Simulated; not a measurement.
# A breaking trace: H2, between Cu (111) faces with pyramids, part 2 of 6

When does the contact break, and what does it conduct before?

DFT PBE, plane waves, PAW; relaxation of a junction, electrodes held but for their tips (the session's first sound run).

So far. Step 2 (Relaxing the junction, displacement 0 Å): The largest force component on a free atom ends at 0.041 eV/Å, under the limit of 0.05. The apex atoms end 4.33 Å apart, and their nearest bridge atoms lie at 1.73 Å (Cu–H) and 1.73 Å (Cu–H).

**3. The open system, displacement 0 Å**

This step: DFT PBE, plane waves, PAW; transmission of a junction between electrodes.

The cell is now read as a scatterer between two semi-infinite leads, named by two sites one period apart. The scattering states in its self-consistent potential are matched to the leads' states at each energy. A mesh across the current samples the surface zone of the faces.

Input file input.yaml:

```yaml
crystal:
  lattice:
    - [7.7003928471, 0.0, 0.0]
    - [3.8501964236, 6.6687358247, 0.0]
    - [0.0, 0.0, 22.6786238876]
  atoms:
    - { symbol: Cu, position: [0.722222222, 0.722222222, 1.0e-10] }
    - { symbol: Cu, position: [0.722222222, 0.055555556, 1.0e-10] }
    - { symbol: Cu, position: [0.722222222, 0.388888889, 1.0e-10] }
    - { symbol: Cu, position: [0.055555556, 0.722222222, 1.0e-10] }
    - { symbol: Cu, position: [0.0555555557, 0.0555555557, 1.0e-10] }
    - { symbol: Cu, position: [0.0555555557, 0.3888888887, 1.0e-10] }
    - { symbol: Cu, position: [0.388888889, 0.722222222, 1.0e-10] }
    - { symbol: Cu, position: [0.3888888887, 0.0555555557, 1.0e-10] }
    - { symbol: Cu, position: [0.388888889, 0.388888889, 1.0e-10] }
    - { symbol: Cu, position: [0.8333333333, 0.8333333333, 0.0924121981] }
    - { symbol: Cu, position: [0.833333333, 0.166666667, 0.0924121981] }
    - { symbol: Cu, position: [0.833333333, 0.5, 0.0924121981] }
    - { symbol: Cu, position: [0.166666667, 0.833333333, 0.0924121981] }
    - { symbol: Cu, position: [0.1666666667, 0.1666666667, 0.0924121981] }
    - { symbol: Cu, position: [0.166666667, 0.5, 0.0924121981] }
    - { symbol: Cu, position: [0.5, 0.833333333, 0.0924121981] }
    - { symbol: Cu, position: [0.5, 0.166666667, 0.0924121981] }
    - { symbol: Cu, position: [0.5, 0.5, 0.0924121981] }
    - { symbol: Cu, position: [0.9444444443, 0.9444444443, 0.1848243956] }
    - { symbol: Cu, position: [0.944444444, 0.277777778, 0.1848243956] }
    - { symbol: Cu, position: [0.9444444443, 0.6111111113, 0.1848243956] }
    - { symbol: Cu, position: [0.277777778, 0.944444444, 0.1848243956] }
    - { symbol: Cu, position: [0.277777778, 0.277777778, 0.1848243956] }
    - { symbol: Cu, position: [0.277777778, 0.611111111, 0.1848243956] }
    - { symbol: Cu, position: [0.6111111113, 0.9444444443, 0.1848243956] }
    - { symbol: Cu, position: [0.611111111, 0.277777778, 0.1848243956] }
    - { symbol: Cu, position: [0.611111111, 0.611111111, 0.1848243956] }
    - { symbol: Cu, position: [0.3919210032, 0.3919210032, 0.2718760734] }
    - { symbol: Cu, position: [0.7161579936, 0.3919210032, 0.2718760734] }
    - { symbol: Cu, position: [0.3919210032, 0.7161579936, 0.2718760734] }
    - { symbol: Cu, position: [0.5, 0.5, 0.3582919132] }
    - { symbol: H, position: [0.5, 0.5, 0.4344233549] }
    - { symbol: H, position: [0.5, 0.5, 0.4731644473] }
    - { symbol: Cu, position: [0.5, 0.5, 0.5492958891] }
    - { symbol: Cu, position: [0.6080789968, 0.6080789968, 0.6357117289] }
    - { symbol: Cu, position: [0.2838420064, 0.6080789968, 0.6357117289] }
    - { symbol: Cu, position: [0.6080789968, 0.2838420064, 0.6357117289] }
    - { symbol: Cu, position: [0.388888889, 0.388888889, 0.7227634066] }
    - { symbol: Cu, position: [0.388888889, 0.722222222, 0.7227634066] }
    - { symbol: Cu, position: [0.3888888887, 0.0555555557, 0.7227634066] }
    - { symbol: Cu, position: [0.722222222, 0.388888889, 0.7227634066] }
    - { symbol: Cu, position: [0.722222222, 0.722222222, 0.7227634066] }
    - { symbol: Cu, position: [0.722222222, 0.055555556, 0.7227634066] }
    - { symbol: Cu, position: [0.0555555557, 0.3888888887, 0.7227634066] }
    - { symbol: Cu, position: [0.055555556, 0.722222222, 0.7227634066] }
    - { symbol: Cu, position: [0.0555555557, 0.0555555557, 0.7227634066] }
    - { symbol: Cu, position: [0.5, 0.5, 0.8151756041] }
    - { symbol: Cu, position: [0.5, 0.833333333, 0.8151756041] }
    - { symbol: Cu, position: [0.5, 0.166666667, 0.8151756041] }
    - { symbol: Cu, position: [0.833333333, 0.5, 0.8151756041] }
    - { symbol: Cu, position: [0.8333333333, 0.8333333333, 0.8151756041] }
    - { symbol: Cu, position: [0.833333333, 0.166666667, 0.8151756041] }
    - { symbol: Cu, position: [0.166666667, 0.5, 0.8151756041] }
    - { symbol: Cu, position: [0.166666667, 0.833333333, 0.8151756041] }
    - { symbol: Cu, position: [0.1666666667, 0.1666666667, 0.8151756041] }
    - { symbol: Cu, position: [0.611111111, 0.611111111, 0.9075878021] }
    - { symbol: Cu, position: [0.6111111113, 0.9444444443, 0.9075878021] }
    - { symbol: Cu, position: [0.611111111, 0.277777778, 0.9075878021] }
    - { symbol: Cu, position: [0.9444444443, 0.6111111113, 0.9075878021] }
    - { symbol: Cu, position: [0.9444444443, 0.9444444443, 0.9075878021] }
    - { symbol: Cu, position: [0.944444444, 0.277777778, 0.9075878021] }
    - { symbol: Cu, position: [0.277777778, 0.611111111, 0.9075878021] }
    - { symbol: Cu, position: [0.277777778, 0.944444444, 0.9075878021] }
    - { symbol: Cu, position: [0.277777778, 0.277777778, 0.9075878021] }
kpoints:
  mp_grid: { grid: [4, 4, 1] }
scf:
  occupations: { method: fermi_dirac, width: 0.1 }
hamiltonian:
  xc: pbe
output:
  transmission:
    leads: [[55, 0]]
    e_range: [-0.42, 0.42]
    de: 0.035
    kmesh: [4, 4]
  write_potential: true
  write_density: true
  volumetric_format: npy
```

The run is started by

```
$ dft run input.yaml --threads 16 --pin off --max-ram 61440MiB --backend cuda --events-out ev --progress --plain --runs-dir out --max-vram 78GiB
```

Numbers of over 12 decimals in the logs are rounded to 6 here.

The program printed:

```text
[...]
Crystal: 64 atoms, lattice volume = 1164.590 Å³
Basis set: ecut = 420 eV, 22641 PW (Γ)
Bands: 708, of which v1, the nominal top of the filled ones, is band 590 counted from 1 (589 counted from 0)
Symmetry: 12 space group operations
[...]
k-points: 4 of 16
[...]
SCF iter   1: F=—  HF=-410779.164695 eV  |F-HF|=—  |Δ(HF+E_count)|=         —  Δρ=2.93e-3  dr2=2.42e-1  ethr=1.77e-3  ⟨swp⟩=6.0  Hψ=10714  notcnv=0  defer=134
[...]
SCF iter   6: F=—  HF=-410779.148521 eV  |F-HF|=—  |Δ(HF+E_count)|=   3.82e-2  Δρ=8.64e-5  dr2=1.61e-4  ethr=1.34e-7  ⟨swp⟩=2.0  Hψ=4821  notcnv=0  defer=324
[...]
SCF iter   9: F=—  HF=-410779.161525 eV  |F-HF|=—  |Δ(HF+E_count)|=   1.46e-7  Δρ=8.44e-6  dr2=8.61e-7  ethr=6.33e-10  ⟨swp⟩=2.0  Hψ=4130  notcnv=0  defer=316
[...]
SCF iter  11: F=-410779.161525 eV  HF=-410779.161525 eV  |F-HF|=6.29e-9  |Δ(HF+E_count)|=   1.72e-8  Δρ=1.74e-6  dr2=4.33e-8  ethr=8.47e-12  ⟨swp⟩=10.8  Hψ=13517  notcnv=0
SCF 1 converged in 11 iterations: F = -410779.161525 eV  dr2 = 4.33e-8
[...]
transmission: 20 of 116 steps passed
transmission: 29 of 116 steps passed
[...]
transmission: 116 of 116 steps passed
[...]
SCF converged after 11 iterations
[...]
--- Transmission ---
  basis      : 451 plane waves across, 29 finite elements along
  points     : 4, standing for a mesh of 4 x 4
  on the GPU : 4 of these points
  filling    : by the input's occupations and mesh, since the crystals that have channels conduct as metals do. If one of these is a semiconductor, that mesh has misplaced its level
  energies   : 25 from -0.420000 to 0.420000 eV about the Fermi level, 0.035000 eV apart; the leads are filled to 0.000000 eV, and channels, transmission and decay are at 0.000000 eV
  crystal 0  : Cu9, at the sites [55, 0], period 2.0958 Å, over 12.57 Å; its Hamiltonian steps by up to 35.2 meV: too much for a lead, lay more layers or, if its atoms are ordered, name the step of that order
    offset         : up to 0.0000 Å between an atom of the period and one for which it stands
    filled         : 21.0 meV over the level at which it is neutral
    channels       : 7.312500e0 a spin
    conductance    : 1.1016e15 S/m² at 300 K; may be off by some 0.0 % by where its bands' edges are placed, 19.2 % from the k-mesh, 0.1 % from the distance to neutral
  junction   : crystal 0 to crystal 0, -0.35 to 20.23 Å
    transmission   : 7.470607e-1 a spin
    conductance    : 1.0853e14 S/m² at 300 K (9.9582e13 on every other point, 1.0780e14 on every other energy)
    error estimate : 0.7 % from the energy spacing and 5.4 % from band edges of the leads and from resonances (wavevectors taken as independent; lower de), 16.9 % from the k-mesh, 17.3 % from the steps of its leads' Hamiltonians or their offsets (lay more layers), 2.7 % from the distance to neutral
    resistance     : 8.3078e-3 Ω µm² beyond half of each lead's own
```

Run time: 34 s. Hardware: 1 × NVIDIA GB200 with 16 threads of Arm Neoverse V2, shared host; peak memory 5 GiB; 3.7 min of CPU time.

Reading the cycles: dr2 is the Hartree energy of the density residual (eV), the measure of convergence; HF is the Harris–Foulkes estimate of the energy, which meets the free energy F at convergence.

Numbers from this step:

| Property | Result |
| --- | --- |
| energy at zero smearing | -410778.7674 eV |
| transmission at the energy nearest the Fermi level, one spin | 0.7471 |
| step of the lead's Hamiltonian | 35.2 meV |
| conductance of the junction | 0.7193 G₀ |
| conductance of the bulk lead, a 3×3 cell, mean over the mesh | 7.301 G₀ |
| channels of the bulk lead, one spin, mean over the mesh | 7.312 |

Table of transmission, one spin by energy, zero at the Fermi level:

energy (eV), transmission, one spin and a bar from the least value:
```
   -0.420      0.677 ######
   -0.385      0.689 ########
   -0.350      0.703 ##########
   -0.315      0.721 ##############
   -0.245      0.764 #####################
   -0.210      0.775 #######################
   -0.175      0.783 #########################
   -0.140      0.741 #################
   -0.105      0.771 #######################
   -0.070      0.813 ##############################
   -0.035      0.759 ####################
    0.000      0.747 ##################
    0.035      0.657 ##
    0.070      0.662 ###
    0.105      0.654 ##
    0.140      0.649 #
    0.175      0.649 #
    0.210      0.644 
    0.245      0.647 #
    0.315      0.650 #
    0.350      0.655 ##
    0.385      0.657 ##
    0.420      0.661 ###
```

The open channels of the lead, one spin by energy, zero at the Fermi level:

energy (eV), open channels of the lead, one spin and a bar from the least value:
```
   -0.420       6.56 
   -0.385       6.56 
   -0.350       6.56 
   -0.315       7.31 ####################
   -0.280       7.69 ##############################
   -0.245       7.69 ##############################
   -0.210       7.69 ##############################
   -0.175       7.69 ##############################
   -0.140       7.69 ##############################
   -0.105       7.31 ####################
   -0.070       7.31 ####################
   -0.035       7.31 ####################
    0.000       7.31 ####################
    0.035       7.31 ####################
    0.070       7.31 ####################
    0.105       7.31 ####################
    0.140       7.31 ####################
    0.175       7.31 ####################
    0.210       7.31 ####################
    0.245       7.31 ####################
    0.280       7.31 ####################
    0.315       7.31 ####################
    0.350       7.31 ####################
    0.385       7.31 ####################
    0.420       7.31 ####################
```

Table of planar mean of the electrostatic potential energy, less the Fermi level by z:

| z (Å) | planar mean of the electrostatic potential energy, less the Fermi level (eV) |
| --- | --- |
| 0.0 | -17.2 |
| 0.5 | -9.18 |
| 1.0 | 0.00988 |
| 1.5 | -6.74 |
| 2.0 | -16.9 |
| 2.5 | -11.9 |
| 3.0 | -0.585 |
| 3.5 | -4.43 |
| 4.0 | -15.7 |
| 4.5 | -13.9 |
| 5.0 | -1.42 |
| 5.5 | 0.669 |
| 6.0 | -2.44 |
| 6.5 | -1.57 |
| 7.0 | 2.37 |
| 7.5 | 2.93 |
| 8.0 | 1.99 |
| 8.5 | 2.34 |
| 9.0 | 3.67 |
| 9.5 | 3.88 |
| 10.0 | 3.71 |
| 10.5 | 3.79 |
| 11.0 | 3.81 |
| 11.5 | 3.78 |
| 12.0 | 2.57 |
| 12.5 | 1.91 |
| 13.0 | 2.74 |
| 13.5 | 2.83 |
| 14.0 | -0.961 |
| 14.5 | -2.59 |
| 15.0 | 0.141 |
| 15.5 | -0.572 |
| 16.0 | -12.2 |
| 16.5 | -16.6 |
| 17.0 | -6.25 |
| 17.5 | -0.133 |
| 18.0 | -9.82 |
| 18.5 | -16.8 |
| 19.0 | -9.07 |
| 19.5 | -0.0371 |
| 20.0 | -7.06 |
| 20.5 | -16.8 |
| 21.0 | -11.6 |
| 21.5 | -0.765 |
| 22.0 | -4.53 |
| 22.5 | -16.1 |

By hand: the program gives 1.0853 × 10^14 S/m² over the cell's cross-section of 51.35 Å² = 5.135 × 10^-19 m², so one cell conducts 5.573 × 10^-5 S. Divided by G0 = 2e²/h = 7.748 × 10^-5 S this is 0.719 G0, a resistance of 17.9 kΩ.

The conductance is 0.719 G₀. The lead's Hamiltonian steps by 35.2 meV, which the program calls too much for a lead. The largest term of the program's error estimate is 17 %, from the steps of its leads' Hamiltonians or their offsets.

**4. Relaxing the junction, displacement 0.3 Å**

This step: DFT PBE, plane waves, PAW; relaxation of a junction, electrodes held but for their tips.

The electrodes are moved to a displacement of 0.3 Å, starting from the last relaxed geometry, with the added length put in thirds behind each tip atom and into one gap between the tips; the free atoms then relax.

The cell differs from the one that the last finished run ended in (c 22.679 → 22.979 Å).

Input file input.yaml:

```yaml
crystal:
  lattice:
    - [7.7003928471, 0.0, 0.0]
    - [3.8501964236, 6.6687358247, 0.0]
    - [0.0, 0.0, 22.9786238876]
  atoms:
    - { symbol: Cu, position: [0.722222222, 0.722222222, 0.0] }
    - { symbol: Cu, position: [0.722222222, 0.055555556, 0.0] }
    - { symbol: Cu, position: [0.722222222, 0.388888889, 0.0] }
    - { symbol: Cu, position: [0.055555556, 0.722222222, 0.0] }
    - { symbol: Cu, position: [0.055555556, 0.055555556, 0.0] }
    - { symbol: Cu, position: [0.055555556, 0.388888889, 0.0] }
    - { symbol: Cu, position: [0.388888889, 0.722222222, 0.0] }
    - { symbol: Cu, position: [0.388888889, 0.055555556, 0.0] }
    - { symbol: Cu, position: [0.388888889, 0.388888889, 0.0] }
    - { symbol: Cu, position: [0.833333333, 0.833333333, 0.0912057] }
    - { symbol: Cu, position: [0.833333333, 0.166666667, 0.0912057] }
    - { symbol: Cu, position: [0.833333333, 0.5, 0.0912057] }
    - { symbol: Cu, position: [0.166666667, 0.833333333, 0.0912057] }
    - { symbol: Cu, position: [0.166666667, 0.166666667, 0.0912057] }
    - { symbol: Cu, position: [0.166666667, 0.5, 0.0912057] }
    - { symbol: Cu, position: [0.5, 0.833333333, 0.0912057] }
    - { symbol: Cu, position: [0.5, 0.166666667, 0.0912057] }
    - { symbol: Cu, position: [0.5, 0.5, 0.0912057] }
    - { symbol: Cu, position: [0.944444444, 0.944444444, 0.1824114] }
    - { symbol: Cu, position: [0.944444444, 0.277777778, 0.1824114] }
    - { symbol: Cu, position: [0.944444444, 0.611111111, 0.1824114] }
    - { symbol: Cu, position: [0.277777778, 0.944444444, 0.1824114] }
    - { symbol: Cu, position: [0.277777778, 0.277777778, 0.1824114] }
    - { symbol: Cu, position: [0.277777778, 0.611111111, 0.1824114] }
    - { symbol: Cu, position: [0.611111111, 0.944444444, 0.1824114] }
    - { symbol: Cu, position: [0.611111111, 0.277777778, 0.1824114] }
    - { symbol: Cu, position: [0.611111111, 0.611111111, 0.1824114] }
    - { symbol: Cu, position: [0.391921003, 0.391921003, 0.268326565] }
    - { symbol: Cu, position: [0.716157994, 0.391921003, 0.268326565] }
    - { symbol: Cu, position: [0.391921003, 0.716157994, 0.268326565] }
    - { symbol: Cu, position: [0.5, 0.5, 0.357966064] }
    - { symbol: H, position: [0.5, 0.5, 0.433103563] }
    - { symbol: H, position: [0.5, 0.5, 0.475690737] }
    - { symbol: Cu, position: [0.5, 0.5, 0.550828236] }
    - { symbol: Cu, position: [0.608078997, 0.608078997, 0.640467735] }
    - { symbol: Cu, position: [0.283842006, 0.608078997, 0.640467735] }
    - { symbol: Cu, position: [0.608078997, 0.283842006, 0.640467735] }
    - { symbol: Cu, position: [0.388888889, 0.388888889, 0.7263829] }
    - { symbol: Cu, position: [0.388888889, 0.722222222, 0.7263829] }
    - { symbol: Cu, position: [0.388888889, 0.055555556, 0.7263829] }
    - { symbol: Cu, position: [0.722222222, 0.388888889, 0.7263829] }
    - { symbol: Cu, position: [0.722222222, 0.722222222, 0.7263829] }
    - { symbol: Cu, position: [0.722222222, 0.055555556, 0.7263829] }
    - { symbol: Cu, position: [0.055555556, 0.388888889, 0.7263829] }
    - { symbol: Cu, position: [0.055555556, 0.722222222, 0.7263829] }
    - { symbol: Cu, position: [0.055555556, 0.055555556, 0.7263829] }
    - { symbol: Cu, position: [0.5, 0.5, 0.8175886] }
    - { symbol: Cu, position: [0.5, 0.833333333, 0.8175886] }
    - { symbol: Cu, position: [0.5, 0.166666667, 0.8175886] }
    - { symbol: Cu, position: [0.833333333, 0.5, 0.8175886] }
    - { symbol: Cu, position: [0.833333333, 0.833333333, 0.8175886] }
    - { symbol: Cu, position: [0.833333333, 0.166666667, 0.8175886] }
    - { symbol: Cu, position: [0.166666667, 0.5, 0.8175886] }
    - { symbol: Cu, position: [0.166666667, 0.833333333, 0.8175886] }
    - { symbol: Cu, position: [0.166666667, 0.166666667, 0.8175886] }
    - { symbol: Cu, position: [0.611111111, 0.611111111, 0.9087943] }
    - { symbol: Cu, position: [0.611111111, 0.944444444, 0.9087943] }
    - { symbol: Cu, position: [0.611111111, 0.277777778, 0.9087943] }
    - { symbol: Cu, position: [0.944444444, 0.611111111, 0.9087943] }
    - { symbol: Cu, position: [0.944444444, 0.944444444, 0.9087943] }
    - { symbol: Cu, position: [0.944444444, 0.277777778, 0.9087943] }
    - { symbol: Cu, position: [0.277777778, 0.611111111, 0.9087943] }
    - { symbol: Cu, position: [0.277777778, 0.944444444, 0.9087943] }
    - { symbol: Cu, position: [0.277777778, 0.277777778, 0.9087943] }
kpoints:
  mp_grid: { grid: [2, 2, 1] }
scf:
  occupations: { method: fermi_dirac, width: 0.1 }
hamiltonian:
  xc: pbe
relax:
  constraints:
    - { sites: [0, 1, 2, 3, 4, 5, 6, 7, 8, 9, 10, 11, 12, 13, 14, 15, 16, 17, 18, 19, 20, 21, 22, 23, 24, 25, 26, 37, 38, 39, 40, 41, 42, 43, 44, 45, 46, 47, 48, 49, 50, 51, 52, 53, 54, 55, 56, 57, 58, 59, 60, 61, 62, 63] }
  f_tol: 0.05
  max_steps: 45
```

The program printed:

```text
[...]
Crystal: 64 atoms, lattice volume = 1179.996 Å³
Basis set: ecut = 420 eV, 23015 PW (Γ), exchange–correlation on 108×108×320 points (8 copies of the dense FFT grid, shifted against one another)
Bands: 708, of which v1, the nominal top of the filled ones, is band 590 counted from 1 (589 counted from 0)
Symmetry: 12 space group operations
[...]
k-points: 2 of 4
[...]
- { symbol: Cu, position: [0.055556, 0.055556, 0.0] }
    - { symbol: Cu, position: [0.055556, 0.388889, 0.0] }
    - { symbol: Cu, position: [0.388889, 0.722222, 0.0] }
    - { symbol: Cu, position: [0.388889, 0.055556, 0.0] }
[...]
- { symbol: H, position: [0.5, 0.5, 0.435760] }
    - { symbol: H, position: [0.5, 0.5, 0.473034] }
[...]
- { symbol: Cu, position: [0.944444444, 0.277778, 0.908794] }
    - { symbol: Cu, position: [0.277777778, 0.611111111, 0.908794] }
    - { symbol: Cu, position: [0.277778, 0.944444444, 0.908794] }
    - { symbol: Cu, position: [0.277778, 0.277777778, 0.908794] }
[key lines of the parts left out:]
SCF converged after 3 iterations
```

Run time: 4.9 s. Hardware: 1 × NVIDIA GB200 with 16 threads; peak memory 1.6 GiB.

Step by step:

| step | energy less that of the first step (eV) | largest force component (eV/Å) |
| --- | --- | --- |
| 1 | 0.0000 | 0.6548 |
| 2 | -0.0388 | 0.4429 |
| 3 | -0.0702 | 0.4091 |
| 4 | -0.0766 | 0.1441 |
| 5 | -0.0781 | 0.0079 |
| 6 | -0.0781 | 0.0078 |

The run keeps the 12 symmetry operations that it works with, so distortions that break them were not tested.

The atoms that moved most (Å):

| atom | dx | dy | dz | length |
| --- | --- | --- | --- | --- |
| H32 | 0.000 | 0.000 | 0.061 | 0.061 |
| H33 | 0.000 | 0.000 | -0.061 | 0.061 |
| Cu34 | 0.000 | 0.000 | 0.059 | 0.059 |
| Cu31 | 0.000 | 0.000 | -0.059 | 0.059 |
| Cu35 | -0.004 | -0.002 | -0.013 | 0.014 |
| Cu29 | -0.004 | 0.002 | 0.013 | 0.014 |
| Cu30 | 0.000 | -0.005 | 0.013 | 0.014 |
| Cu28 | 0.004 | 0.002 | 0.013 | 0.014 |

By hand: the energy changes by +0.0467 eV over 0.30 Å, a mean force of 0.156 eV/Å × 1.602 = 0.25 nN, on the relaxations' thin mesh.

The largest force component on a free atom ends at 0.008 eV/Å, under the limit of 0.05. The apex atoms end 4.55 Å apart, and their nearest bridge atoms lie at 1.85 Å (Cu–H) and 1.85 Å (Cu–H).

(Part 2 of 6 ends here.)

[Logs are printed without paths, hosts, clocks, repeated set-up lines and the standing remarks that a program may print on its own settings, such as how far it seeks lower states.]

[Hosts, paths, dates, database ids (printed as entryN), source tags and the programs' standing remarks are cut or masked in the printed files.]
